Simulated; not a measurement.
# NaSnF3 (model cell, started as cubic perovskite with Sn in the octahedra), mode at Γ of 192.9i cm⁻¹, pattern of space group no. 160: energy from the parent against largest atomic shift, fitted and tested on a withheld row

System: NaSnF3 (model cell, started as cubic perovskite with Sn in the octahedra), mode at Γ of 192.9i cm⁻¹, pattern of space group no. 160, 1 Na, 1 Sn and 3 F in the cell. Cell as run: a = 4.550, b = 4.550, c = 4.550 Å, angles 90.0, 90.0, 90.0°, 5 atoms. From the study “NaSnF3 (model cell, started as cubic perovskite with Sn in the octahedra): a soft mode frozen in”.

Method: DFT LDA, scalar-relativistic, plane waves, PAW; PAW set soft_1. Settings shared by all rows: cutoff 420 eV. Each path keeps the symmetry of its pattern, so a lower phase may lie along a pattern not tried. Spin-orbit coupling is left out, which can matter for the heavy elements here. The starting cell was built on a prototype and not taken from a measurement, so the phase need not exist.

Results; the value marked ? is withheld:

```tsv
largest atomic shift (Å)	energy from the parent (meV/atom)
0	0.0
0.04	-1.3
0.08	-5.1
0.14	-14.2
0.22	-28.3
0.32	-37.9
0.45	?
0.6	144.3
```

**Question.** Fit the rows given and predict the energy from the parent at largest atomic shift = 0.45 Å.

**Law.** Measured from the parent, where it is zero, the energy is expanded in even powers of the amplitude, as for a mode whose two signs are alike. In symbols, E = c2 u² + c4 u⁴ + c6 u⁶, with energy from the parent in meV/atom.

**Fit.** Least squares on 6 rows gives c2 = -801.723, c4 = 4567.84 and c6 = -3409.47.

```tsv
largest atomic shift (Å)	computed	fit	computed − fit
0.04	-1.3	-1.27	-0.03
0.08	-5.1	-4.94	-0.16
0.14	-14.2	-13.98	-0.22
0.22	-28.3	-28.49	0.19
0.32	-37.9	-37.86	-0.04
0.6	144.3	144.30	0.00
```

The quadratic term is negative, so the parent is unstable along this mode; the fit's minimum lies at u = 0.314 Å, 37.9 meV/atom down.

**Prediction.** At largest atomic shift = 0.45 Å the law predicts -3.35 meV/atom. The computed value is -9.6 meV/atom, 6.25 below the prediction. The row lies between fitted rows, so this is an interpolation. The miss is 46 times the rms residual of the fit, 0.13.

So the prediction fails: the law follows the fitted rows but not this one.

Wall times in the study that this comes from, which may hold more runs than are used here (LDA, NaSnF3, 5 atoms, cutoff 420 eV), all on 8 threads of Arm Neoverse V2, shared host:

| run | k-mesh | q-mesh | runs | wall time |
| --- | --- | --- | --- | --- |
| SCF | 4×4×4 | – | 1 | 0.57 s |
| cell relaxation | 6×6×6 | – | 1 | 3.2 s |
| cell relaxation | 8×8×8 | – | 2 | 1.9 to 3.5 s each |
| DFPT phonons | 8×8×8 | – | 1 | 49 s |
| cell relaxation | 12×12×12 | – | 2 | 3.9 s to 5.7 min each |
| DFPT phonons | 12×12×12 | – | 1 | 2.2 min |
| DFPT phonons | 12×12×12 | 2×2×2 | 1 | 3.6 min |
| SCF | 12×12×12 | – | 18 | 2.1 to 18 s each |
| cell relaxation | 6×6×4 | – | 1 | 6.4 s |
| DFPT phonons | 6×6×4 | – | 1 | 40 s |

[Logs are printed without paths, hosts, clocks, repeated set-up lines and the standing remarks that a program may print on its own settings, such as how far it seeks lower states.]

[Hosts, paths, dates, database ids (printed as entryN), source tags and the programs' standing remarks are cut or masked in the printed files.]
